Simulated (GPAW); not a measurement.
### Geometry or basis: what sets the conductance of a Na chain with a C atom bridging one bond

The cell holds 15 atoms: 14 Na and 1 C. Its edges and angles: a = 9.000 Å, b = 9.000 Å, c = 46.400 Å, α = 90.0°, β = 90.0°, γ = 90.0°. Regions: left lead, 7 atoms (7 Na); channel, 1 atom (1 C); right lead, 7 atoms (7 Na). Vacuum lies along a and b. The structure is stacked along c, and the current runs across the ab planes.

| Item | Value |
| --- | --- |
| method | GPAW LCAO, PAW setups; Landauer transmission from Green's functions with principal layers (ASE), zero bias (and 2 further levels or steps) |
| program | GPAW 26.7.0 |
| settings of one run | DZP basis, PBE, grid spacing 0.2 Å, smearing width 0.1 eV, energies (-2, 2, 0.025) eV, broadening 0.0001 eV, 1×1×2 SCF mesh, 9 k-points along the leads, period 13.2 Å, temperature 300 K, bias (0.1, 0.2, 0.5, 1, 1.5, 2) V |
| cost | 7 runs, 16 min in all on 1 thread of Arm Neoverse V2, shared host (the runs of this entry) |
| notes | A change of numerical settings alone (smearing 0.2, mixing 0.25, mixing history 12) gives 0.0809 G₀, so the conductance is not converged in them and the ranking of the bases holds for these settings only. The leads kept an estimated spacing and the cell its length, so the junction may be under some tension or compression. The geometry comes from the orbital basis, which tends to overbind, and kept the symmetry of the start, so a structure of lower symmetry may lie lower. The currents use the zero-bias T(E) throughout, which holds only while the bias is small against the distance to the nearest feature. Within about eight thermal energies of the Fermi level ln T(E) bends sharply from one computed energy to the next, or the lead’s channel count changes, so the thermal averages, above all the thermopower, rest on an interpolation that may be rough. |
| conductance | 0.0570 G₀ |
| transmission at the Fermi level, mean of the spins | 0.0465 |
| open channels of the lead there | 1 |

In the dzp basis the junction conducts 0.0570 G₀ at 300 K, with T = 0.0465 a spin at the Fermi level; no smaller basis tried comes within 10 % of that conductance. Relaxation moved atoms by up to 0.14 Å and took the conductance from 0.0808 to 0.0570 G₀, as a ratio a smaller change than the step from dzp to the minimal basis.

[Hosts, paths, dates, database ids (printed as entryN), source tags and the programs' standing remarks are cut or masked in the printed files.]
